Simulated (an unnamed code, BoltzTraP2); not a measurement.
# KAgBr2 (invented, alpha-NaFeO2 type): band edges, effective masses and transport

Aim: where do the bands of KAgBr2 (invented, alpha-NaFeO2 type) have their extrema, how heavy are electrons and holes, and what Seebeck coefficient follows?

Method: DFT PBEsol, scalar-relativistic, plane waves, PAW, in the unnamed code.

**1. Set-up**

It takes space group R-3m (No. 166, trigonal). Conventional cell: a = 4.561 Å, b = 4.561 Å, c = 22.343 Å, α = 90.00°, β = 90.00°, γ = 120.00°. K has 6 Br at 3.22 Å nearest. Ag has 6 Br at 3.22 Å nearest. Br has 3 K at 3.22 Å and 3 Ag at 3.22 Å nearest. Farther neighbours and most contacts between anions are not listed.

**2. A first look on a coarse mesh**

A cheap first run: it tells metal from semiconductor and sets the mesh and the occupations of what follows.

input.yaml reads:

```yaml
crystal:
  lattice:
    - [2.280419, 1.316601, 7.447818]
    - [-2.280419, 1.316601, 7.447818]
    - [0.0, -2.633201, 7.447818]
  atoms:
    - { symbol: K, position: [1.0, 0.0, 0.0] }
    - { symbol: Ag, position: [0.5, 0.5, 0.5] }
    - { symbol: Br, position: [0.25, 0.25, 0.25] }
    - { symbol: Br, position: [0.75, 0.75, 0.75] }
kpoints:
  mp_grid: { grid: [6, 6, 6] }
hamiltonian:
  xc: pbesol
scf:
  occupations: { method: gaussian, width: 0.1 }
output:
  forces: true
  stress: true
  eigenvalues: true
```

Command:

```
$ dft run input.yaml --threads 2 --pin off --max-ram 5120MiB --backend cpu --events-out ev --progress --plain --runs-dir out
```

Numbers of over 12 decimals in the logs are rounded to 6 here.

Output:

```text
basis.fft_grid_basis auto: the FFT boxes are laid along the combinations [[1, 0, -1], [0, 1, -1], [0, 0, 1]] of the cell's own vectors, 4.561, 4.561 and 7.900 Å long. The dense box has 32×32×54 points. Along the cell's own vectors, as sized, it would have 54×54×54, 2.85 times as many. Of the 12 symmetry operations that the crystal satisfies within crystal.symmetry.tolerance (time reversal apart; of a slab, those that [...]
Engine: dft, x86_64-unknown-linux-gnu
Pseudopotentials: kind: paw
Pseudopotential: K, paw, valence charge 9, recommended cutoff 420 eV (normal), K.paw
Pseudopotential: Ag, paw, valence charge 19, recommended cutoff 420 eV (normal), Ag.paw
Pseudopotential: Br, paw, valence charge 7, recommended cutoff 420 eV (normal), Br.paw
Functional definition: PBEsol
  exchange = pbesol_x
  correlation = pbesol_c
Crystal: 4 atoms, lattice volume = 134.168 Å³
Basis set: ecut = 420 eV, 2671 PW (Γ), FFT grids on a1−a3, a2−a3, a3, exchange–correlation on 64×64×108 points (8 copies of the dense FFT grid, shifted against one another)
Bands: 26, of which v1, the nominal top of the filled ones, is band 21 counted from 1 (20 counted from 0)
Symmetry: 12 space group operations
Space group: R-3m (ITA 166), of the structure as read, at distance tolerance 5.1e-5 Å
k-points: 32 of 216
Non-local potential: K, projectors of the file, l = 0: 3, l = 1: 2, l = 2: 2
Non-local potential: Ag, projectors of the file, l = 0: 3, l = 1: 2, l = 2: 2, l = 3: 1
Non-local potential: Br, projectors of the file, l = 0: 2, l = 1: 2, l = 2: 2
PAW form: soft (Blöchl's): semilocal exchange-correlation on the pseudo side does not see the compensation charge
PAW frozen core: K, regenerated for the run's functional, and the local potential with it (the file was generated under x = pbe(κ = 0.804, μ = 0.219515), c = pbe(β = 0.066725))
PAW frozen core: Ag, regenerated for the run's functional, and the local potential with it (the file was generated under x = pbe(κ = 0.804, μ = 0.219515), c = pbe(β = 0.066725))
PAW frozen core: Br, regenerated for the run's functional, and the local potential with it (the file was generated under x = pbe(κ = 0.804, μ = 0.219515), c = pbe(β = 0.066725))
PAW one-centre angular grid: K, 110 points (default); XC on 64 Gauss nodes
PAW one-centre angular grid: Ag, 590 points (default); XC on 64 Gauss nodes
PAW one-centre angular grid: Br, 110 points (default); XC on 64 Gauss nodes
Initial density: superposition of atomic densities (neutral atoms: chi_scale 0, normalization atom), corrected by the library's trained network
Initial wavefunctions: pseudopotential atomic-orbital guess
Functional: x = pbesol(κ = 0.804, μ = 0.123457), c = pbesol(β = 0.046)
SCF iter   1: F=—  HF=-14514.529304 eV  |F-HF|=—  |Δ(HF+E_count)|=         —  Δρ=3.47e-3  dr2=1.83e-2  ethr=1.77e-3  ⟨swp⟩=7.0  Hψ=3869  notcnv=0
preconditioner: auto → Resta (q_TF=auto, 2.248 Å⁻¹)  ε∞=3.9  [insulator: Δε(μ)=2.067 eV  Ē_g=10.691 eV  σ=0.100 eV  W_gap=1.00  n_scr=28 (ndim 8)  ℏωp=18.1 eV  f_vac=0.078  D(μ)=0.00/eV (n_scr^D=0)  ε∞_Penn≈3.9]
SCF iter   2: F=—  HF=-14514.525540 eV  |F-HF|=—  |Δ(HF+E_count)|=   3.76e-3  Δρ=1.24e-3  dr2=2.59e-3  ethr=4.35e-5  ⟨swp⟩=2.3  Hψ=1622  notcnv=0
SCF iter   3: F=—  HF=-14514.525121 eV  |F-HF|=—  |Δ(HF+E_count)|=   4.19e-4  Δρ=4.88e-4  dr2=3.40e-4  ethr=6.17e-6  ⟨swp⟩=2.9  Hψ=1348  notcnv=0
automatic band count: iteration 3 solves 25 bands in place of 26: the levels show a gap, and the empty bands left out lie too high to hold charge; the band table lists the bands solved (type scf.n_extra_bands for more)
SCF iter   4: F=—  HF=-14514.525154 eV  |F-HF|=—  |Δ(HF+E_count)|=   3.28e-5  Δρ=1.50e-4  dr2=2.92e-5  ethr=8.08e-7  ⟨swp⟩=2.7  Hψ=1320  notcnv=0
SCF iter   5: F=—  HF=-14514.525201 eV  |F-HF|=—  |Δ(HF+E_count)|=   4.69e-5  Δρ=2.87e-5  dr2=1.40e-6  ethr=6.95e-8  ⟨swp⟩=2.1  Hψ=1133  notcnv=0
SCF iter   6: F=-14514.525205 eV  HF=-14514.525204 eV  |F-HF|=1.81e-7  |Δ(HF+E_count)|=   3.57e-6  Δρ=7.12e-6  dr2=9.17e-8  ethr=2.38e-10  ⟨swp⟩=4.8  Hψ=4235  notcnv=0
SCF 1 converged in 6 iterations: F = -14514.525205 eV  dr2 = 9.17e-8
  greatest PAW one-centre occupation: 1.001 electrons in one spin orbital (limit 2), on the Ag atom at site 1 (counted from 0), in its partial waves of l = 0
SCF converged after 6 iterations
Free energy (F): -14514.525205 eV
Harris-Foulkes:  -14514.525204 eV  (|F-HF|=1.81e-7)
Internal energy: -14514.525205 eV  (E = F + TS)
E sigma→0 (E₀):  -14514.525205 eV
Fermi energy:    3.466982 eV
--- Per-component energies (eV) ---
  E_band       = -595.317981
  E_kinetic    = 1045.746943
  E_local      = -4943.930907  (includes V_loc(G=0)·N_el)
  E_nonlocal   = 241.476209
  E_hartree    = 2065.804131
  E_xc         = -835.854278
  E_vxc        = -599.832456  (∫ρ·V_xc dr)
  E_paw        = -9006.260103  (= ΣΔE_a)
  E_vpaw       = -470.389117  (= ΣTr[D̂ρ^β])
  E_aug_tail   = 0.000287  (compensation charges beyond the density's cutoff)
  E_ewald      = -3082.122651
  E_core_change = 0.615165  (= ΣΔE_core)
  E_smearing   = -0.000000  (= −TS)
  E_closure    = 0.000000  (closes the sum)
  Σ components = -14514.525205   (vs F -14514.525205, Δ=0.00e0)
--- Forces (eV/Å), atoms counted from 1 ---
  atom   1  K      0.00000000    -0.00000000     0.00000000
  atom   2  Ag    -0.00000000     0.00000000     0.00000000
  atom   3  Br    -0.00000000    -0.00000002    -0.79157162
  atom   4  Br     0.00000000     0.00000002     0.79157162
  max |Σ_I F_I| component: 5.65e-30 eV/Å
--- Stress (GPa, compression-positive) ---
       -2.982117       0.000000      -0.000000
        0.000000      -2.982117      -0.000000
       -0.000000      -0.000000      -3.450658
  P = ⅓ Tr σ = -3.1383 GPa (-31.383 kbar)
--- Band table (eV; the first three rows and the last of 32) ---
  k-point 0: bands = [... 17 lower, 1.9045, 1.9045, 2.2254, 2.2254, 4.5234, 7.6255, 9.7467, 10.2684]
  k-point 1: bands = [... 17 lower, 1.7030, 1.8230, 2.2335, 2.2418, 5.1173, 8.0572, 9.0834, 9.7591]
  k-point 2: bands = [... 17 lower, 1.4764, 1.6075, 2.1240, 2.2646, 5.8354, 8.2070, 9.0324, 9.8158]
  k-point 31: bands = [... 17 lower, 1.6981, 1.6981, 2.4073, 2.4073, 5.4059, 6.9953, 9.4763, 9.8696]
```

Run time: 1.3 s. Hardware: 2 threads of AMD EPYC 9R45, shared host; peak memory 0.47 GiB; 2.4 s of CPU time.

Reading the cycles: dr2 is the Hartree energy of the density residual (eV), the measure of convergence; HF is the Harris–Foulkes estimate of the energy, which meets the free energy F at convergence.

Numbers from this step:

- free energy: -14514.5252 eV
- pressure: -3.138 GPa
- energy per atom: -3628.6313 eV
- volume per atom: 33.54 Å³
- VBM k: -0.5, -0.5, -0.5
- CBM k: 0, 0, 0
- gap on the ground-state mesh: 2.116 eV
- direct gap on the ground-state mesh: 2.298 eV

Force by atom:

| atom | x (eV/Å) | y (eV/Å) | z (eV/Å) | size |
| --- | --- | --- | --- | --- |
| K1 | 0.000 | 0.000 | 0.000 | 0.000 |
| Ag2 | 0.000 | 0.000 | 0.000 | 0.000 |
| Br3 | 0.000 | 0.000 | -0.792 | 0.792 |
| Br4 | 0.000 | 0.000 | 0.792 | 0.792 |

The cell starts stretched (-3.1 GPa), and the mesh shows a gap of 2.12 eV.

**3. Rough relaxation**

The start is far from rest, so a rough relaxation on the coarse mesh comes first.

input.yaml: that of step 2 with these lines changed.

```diff
@@ -20 +20,6 @@
   eigenvalues: true
+relax:
+  adjacent_minimum: "off"
+  f_tol: 0.05
+  max_steps: 80
+  cell: { stress_tol: 0.5 }
```

Output:

```text
[...]
Crystal: 4 atoms, lattice volume = 134.168 Å³
Basis set: ecut = 420 eV, 2671 PW (Γ), FFT grids on a1−a3, a2−a3, a3, exchange–correlation on 64×64×108 points (8 copies of the dense FFT grid, shifted against one another)
Bands: 26, of which v1, the nominal top of the filled ones, is band 21 counted from 1 (20 counted from 0)
Symmetry: 12 space group operations
[...]
k-points: 32 of 216
[...]
SCF iter   1: F=—  HF=-14514.529304 eV  |F-HF|=—  |Δ(HF+E_count)|=         —  Δρ=3.47e-3  dr2=1.83e-2  ethr=1.77e-3  ⟨swp⟩=7.0  Hψ=3869  notcnv=0
[...]
SCF iter   6: F=-14514.525205 eV  HF=-14514.525204 eV  |F-HF|=1.82e-7  |Δ(HF+E_count)|=   3.57e-6  Δρ=7.14e-6  dr2=9.19e-8  ethr=2.38e-10  ⟨swp⟩=8.5  Hψ=4574  notcnv=0
SCF 1 converged in 6 iterations: F = -14514.525205 eV  dr2 = 9.19e-8
[...]
relax step   1: F+E_penalty+E_count = -14514.52520465 eV  Δ(F+E_penalty+E_count) = +0.000e0 eV  max|allowed force component| = 7.916e-1 eV/Å  Δτ_max = 0.0000 Å  P = -3.138 GPa  Ω = 134.168 Å³  (6 SCF iters, dr2 threshold 1.00e-7 eV, accepted)
Crystal: 4 atoms, lattice volume = 124.240 Å³
Basis set: ecut = 420 eV, 2461 PW (Γ), FFT grids on a1−a3, a2−a3, a3, exchange–correlation on 64×64×108 points (8 copies of the dense FFT grid, shifted against one another)
[...]
iter 1 solved again at ethr=1.73e-4 eV; its pass at ethr=3.10e-3 eV (dr2=7.26e-2 eV) is discarded
[...]
SCF iter   7: F=-14514.950397 eV  HF=-14514.950397 eV  |F-HF|=5.15e-8  |Δ(HF+E_count)|=   6.58e-7  Δρ=3.52e-6  dr2=3.51e-8  ethr=9.52e-10  ⟨swp⟩=6.6  Hψ=3714  notcnv=0
SCF 2 converged in 7 iterations: F = -14514.950397 eV  dr2 = 3.51e-8
relax step   2: F+E_penalty+E_count = -14514.95039680 eV  Δ(F+E_penalty+E_count) = -4.252e-1 eV  max|allowed force component| = 4.273e-1 eV/Å  Δτ_max = 0.1950 Å  P = -2.540 GPa  Ω = 124.240 Å³  energy of the carried Pulay correction = +9.125e-4 eV  (7 SCF iters, dr2 threshold 4.00e-7 eV, accepted)
Crystal: 4 atoms, lattice volume = 110.206 Å³
Basis set: ecut = 420 eV, 2135 PW (Γ), FFT grids on a1−a3, a2−a3, a3, exchange–correlation on 64×64×108 points (8 copies of the dense FFT grid, shifted against one another)
[...]
SCF iter   7: F=-14515.086499 eV  HF=-14515.086499 eV  |F-HF|=6.71e-8  |Δ(HF+E_count)|=   5.17e-7  Δρ=5.07e-6  dr2=4.47e-8  ethr=9.52e-10  ⟨swp⟩=7.3  Hψ=3643  notcnv=0
SCF 3 converged in 7 iterations: F = -14515.086499 eV  dr2 = 4.47e-8
relax step   3: F+E_penalty+E_count = -14515.08649948 eV  Δ(F+E_penalty+E_count) = -1.361e-1 eV  max|allowed force component| = 3.654e-1 eV/Å  Δτ_max = 0.1950 Å  P = +0.892 GPa  Ω = 110.206 Å³  energy of the carried Pulay correction = +2.329e-3 eV  (7 SCF iters, dr2 threshold 4.00e-7 eV, accepted)
[...]
relax step   4: F+E_penalty+E_count = -14515.11548062 eV  Δ(F+E_penalty+E_count) = -2.898e-2 eV  max|allowed force component| = 7.699e-2 eV/Å  Δτ_max = 0.0983 Å  P = -0.226 GPa  Ω = 112.454 Å³  energy of the carried Pulay correction = +2.092e-3 eV  (6 SCF iters, dr2 threshold 4.00e-7 eV, accepted)
[...]
relax step   5: F+E_penalty+E_count = -14515.11781341 eV  Δ(F+E_penalty+E_count) = -2.333e-3 eV  max|allowed force component| = 4.090e-3 eV/Å  Δτ_max = 0.0179 Å  P = -0.039 GPa  Ω = 111.951 Å³  energy of the carried Pulay correction = +2.144e-3 eV  (5 SCF iters, dr2 threshold 3.70e-7 eV, accepted)
Basis set: ecut = 420 eV, 2159 PW (Γ), FFT grids on a1−a3, a2−a3, a3, exchange–correlation on 60×60×100 points (8 copies of the dense FFT grid, shifted against one another)
[...]
SCF iter   4: F=-14515.115439 eV  HF=-14515.115439 eV  |F-HF|=1.06e-9  |Δ(HF+E_count)|=   2.72e-7  Δρ=1.70e-6  dr2=2.10e-9  ethr=9.52e-12  ⟨swp⟩=5.9  Hψ=4842  notcnv=0
SCF 6 converged in 4 iterations: F = -14515.115439 eV  dr2 = 2.10e-9
relax step   6: F+E_penalty+E_count = -14515.11543916 eV  Δ(F+E_penalty+E_count) = +2.374e-3 eV  max|allowed force component| = 4.129e-3 eV/Å  Δτ_max = 0.0000 Å  P = -0.041 GPa  Ω = 111.951 Å³  stress off target by 1.34e-1 GPa  SCF on the basis re-selected at this cell (its energy is not comparable with the rows above)  (4 SCF iters)
basis re-selected at this cell: Δ(F+E_penalty+E_count) = +2.374e-3 eV, ΔP = -0.002 GPa vs the last step (what re-selecting the basis moved, of the pressure what is left beyond the Pulay correction that the steps carried, after the strain that the cell walked since its last selection, with what the two solves' SCF thresholds leave and, on support functions, any second-order correction that the steps lacked; it is no measure of the basis error at this ecutwfc). The dense FFT grid was sized anew with the basis: this SCF ran on 30×30×50 points, the steps before it on 32×32×54, so part of this shift can come from that change (see relax.cell in the input reference). [rest of the remark cut]
SCF converged after 4 iterations
Free energy (F): -14515.115439 eV
[...]
Internal energy: -14515.115439 eV  (E = F + TS)
E sigma→0 (E₀):  -14515.115439 eV
Fermi energy:    5.977053 eV
[...]
--- Forces (eV/Å), atoms counted from 1 ---
  atom   1  K      0.00000000     0.00000000     0.00000000
  atom   2  Ag    -0.00000000     0.00000000     0.00000000
  atom   3  Br    -0.00000000    -0.00000000    -0.00412892
  atom   4  Br     0.00000000     0.00000000     0.00412892
  max |Σ_I F_I| component: 8.67e-19 eV/Å
--- Stress (GPa, compression-positive) ---
        0.005633       0.000000       0.000000
        0.000000       0.005633      -0.000000
        0.000000      -0.000000      -0.133931
  P = ⅓ Tr σ = -0.0409 GPa (-0.409 kbar)
--- Band table (eV; the first three rows and the last of 32) ---
  k-point 0: bands = [... 17 lower, 3.5922, 3.7704, 4.7949, 4.7949, 7.0215, 9.4543, 11.0123, 12.0673, ... 1 higher]
  k-point 1: bands = [... 17 lower, 3.5836, 3.6983, 4.5402, 4.7641, 7.8896, 9.9814, 10.8805, 11.4315, ... 1 higher]
  k-point 2: bands = [... 17 lower, 3.3306, 3.4301, 4.3831, 4.7960, 8.9388, 9.9776, 10.7646, 12.0106, ... 1 higher]
  k-point 31: bands = [... 17 lower, 3.4495, 3.4495, 4.9293, 4.9293, 8.1969, 9.1115, 10.2831, 11.6180, ... 1 higher]
--- Relaxed structure (5 steps of the walk, 5 accepted, 1 SCFs on fresh bases) ---
  F+E_penalty+E_count = -14515.11543916 eV   max|allowed force component| = 4.129e-3 eV/Å   (the final SCF, on the basis selected at the relaxed cell)
  cell:  # Å, volume = 111.9509 Å³
    - [2.152306, 1.242635, 6.976361]
    - [-2.152306, 1.242635, 6.976361]
    - [0, -2.485269, 6.976361]
  atoms:
    - { symbol: K, position: [1.0, 0.0, 0.0] }
    - { symbol: Ag, position: [0.500000, 0.500000, 0.500000] }
    - { symbol: Br, position: [0.236144, 0.236144, 0.236144] }
    - { symbol: Br, position: [0.763856, 0.763856, 0.763856] }
```

Wall time 8.1 s (2 threads); peak memory 0.49 GiB.

Relaxation path:

| step | energy less that of the first step (eV) | largest force component (eV/Å) | pressure (GPa) | volume (Å³) |
| --- | --- | --- | --- | --- |
| 1 | 0.0000 | 0.7916 | -3.14 | 134.17 |
| 2 | -0.4252 | 0.4273 | -2.54 | 124.24 |
| 3 | -0.5613 | 0.3654 | 0.89 | 110.21 |
| 4 | -0.5903 | 0.0770 | -0.23 | 112.45 |
| 5 | -0.5926 | 0.0041 | -0.04 | 111.95 |
| 6* | -0.5902 | 0.0041 | -0.04 | 111.95 |

Relaxation steps marked * repeat the geometry before them on a plane-wave basis chosen anew for their cell, so energy and pressure can jump there.

Forces are held to the 12 operations that the run works with; a distortion that breaks them can't arise in this run.

| conventional cell, symmetrised | before | after | change |
| --- | --- | --- | --- |
| a (Å) | 4.561 | 4.305 | -5.6 % |
| b (Å) | 4.561 | 4.305 | -5.6 % |
| c (Å) | 22.343 | 20.929 | -6.3 % |
| volume (Å³/atom) | 33.54 | 27.99 | -16.6 % |

The atoms that moved most (Å, as changes of fractional coordinates times the final cell):

| atom | dx | dy | dz | length |
| --- | --- | --- | --- | --- |
| Br4 | 0.000 | 0.000 | 0.290 | 0.290 |
| Br3 | 0.000 | 0.000 | -0.290 | 0.290 |

The relaxed structure:

```cif
data_structure
_symmetry_space_group_name_H-M 'P 1'
_symmetry_Int_Tables_number 1
_cell_length_a 7.4058
_cell_length_b 7.4058
_cell_length_c 7.4058
_cell_angle_alpha 33.791
_cell_angle_beta 33.791
_cell_angle_gamma 33.791
_cell_volume 111.95
loop_
_atom_site_label
_atom_site_type_symbol
_atom_site_fract_x
_atom_site_fract_y
_atom_site_fract_z
_atom_site_occupancy
K1 K 0.00000 0.00000 0.00000 1
Ag2 Ag 0.50000 0.50000 0.50000 1
Br3 Br 0.23614 0.23614 0.23614 1
Br4 Br 0.76386 0.76386 0.76386 1
```

This step gave:

```
free energy                         : -14515.1154 eV
pressure                            : -0.04089 GPa
energy per atom                     : -3628.7789 eV
volume per atom                     : 27.99 Å³
gap on the ground-state mesh        : 2.092 eV
direct gap on the ground-state mesh : 2.227 eV
```

The relaxation ends with a largest force component of 0.0041 eV/Å and a pressure of -0.04 GPa.

**4. Relaxation**

Gaps and masses hang on the geometry, which is therefore relaxed at this level first.

input.yaml reads:

```yaml
crystal:
  lattice:
    - [2.1523064119, 1.2426348424, 6.9763610809]
    - [-2.1523064119, 1.2426348424, 6.9763610809]
    - [0.0, -2.4852692164, 6.9763611643]
  atoms:
    - { symbol: K, position: [1.0, 0.0, 0.0] }
    - { symbol: Ag, position: [0.5, 0.5, 0.5] }
    - { symbol: Br, position: [0.2361436844, 0.2361436844, 0.2361436844] }
    - { symbol: Br, position: [0.7638563156, 0.7638563156, 0.7638563156] }
kpoints:
  mp_grid: { grid: [9, 9, 9] }
hamiltonian:
  xc: pbesol
scf:
  occupations: { method: gaussian, width: 0.02 }
output:
  forces: true
  stress: true
  eigenvalues: true
relax:
  adjacent_minimum: "off"
  f_tol: 0.005
  max_steps: 80
  cell: { stress_tol: 0.05 }
```

Output:

```text
[...]
Crystal: 4 atoms, lattice volume = 111.951 Å³
Basis set: ecut = 420 eV, 2159 PW (Γ), FFT grids on a1−a3, a2−a3, a3, exchange–correlation on 60×60×100 points (8 copies of the dense FFT grid, shifted against one another)
Bands: 26, of which v1, the nominal top of the filled ones, is band 21 counted from 1 (20 counted from 0)
Symmetry: 12 space group operations
[...]
cell:  # Å, volume = 111.6716 Å³
    - [2.156299, 1.244940, 6.933206]
    - [-2.156299, 1.244940, 6.933206]
    - [0, -2.489880, 6.933206]
  atoms:
    - { symbol: K, position: [1.0, 5.551115123125783e-17, 5.551115123125783e-17] }
    - { symbol: Ag, position: [0.500000, 0.500000, 0.5] }
    - { symbol: Br, position: [0.236099, 0.236099, 0.236099] }
    - { symbol: Br, position: [0.763901, 0.763901, 0.763901] }
[key lines of the parts left out:]
SCF converged after 5 iterations
Free energy (F): -14515.115917 eV
Fermi energy:    5.996375 eV
P = ⅓ Tr σ = 0.0231 GPa (0.231 kbar)
```

Elapsed: 10 s, on 2 threads; peak memory 0.57 GiB.

Step by step:

| step | energy less that of the first step (eV) | largest force component (eV/Å) | pressure (GPa) | volume (Å³) |
| --- | --- | --- | --- | --- |
| 1 | 0.0000 | 0.0043 | -0.04 | 111.95 |
| 2 | -0.0002 | 0.0052 | 0.00 | 111.82 |
| 3 | -0.0003 | 0.0002 | 0.02 | 111.67 |
| 4* | -0.0003 | 0.0002 | 0.02 | 111.67 |

Relaxation steps marked * repeat the geometry before them on a plane-wave basis chosen anew for their cell, so energy and pressure can jump there.

The run keeps the 12 symmetry operations that it works with, so distortions that break them were not tested.

| conventional cell, symmetrised | before | after | change |
| --- | --- | --- | --- |
| a (Å) | 4.305 | 4.313 | +0.2 % |
| b (Å) | 4.305 | 4.313 | +0.2 % |
| c (Å) | 20.929 | 20.800 | -0.6 % |
| volume (Å³/atom) | 27.99 | 27.92 | -0.2 % |

Numbers from this step:

- free energy: -14515.1159 eV
- pressure: 0.02311 GPa
- energy per atom: -3628.7790 eV
- volume per atom: 27.92 Å³
- VBM k: 0.4444, 0.4444, 0.4444
- gap on the ground-state mesh: 2.099 eV
- direct gap on the ground-state mesh: 2.233 eV

The cell shrank by 0.2 % in volume.

[end of part 1 of 3]

[Launcher and loader lines and one remark on files are left out of these logs.]

[Logs are printed without paths, hosts, clocks, repeated set-up lines and the standing remarks that a program may print on its own settings, such as how far it seeks lower states.]

[Hosts, paths, dates, database ids (printed as entryN), source tags and the programs' standing remarks are cut or masked in the printed files.]
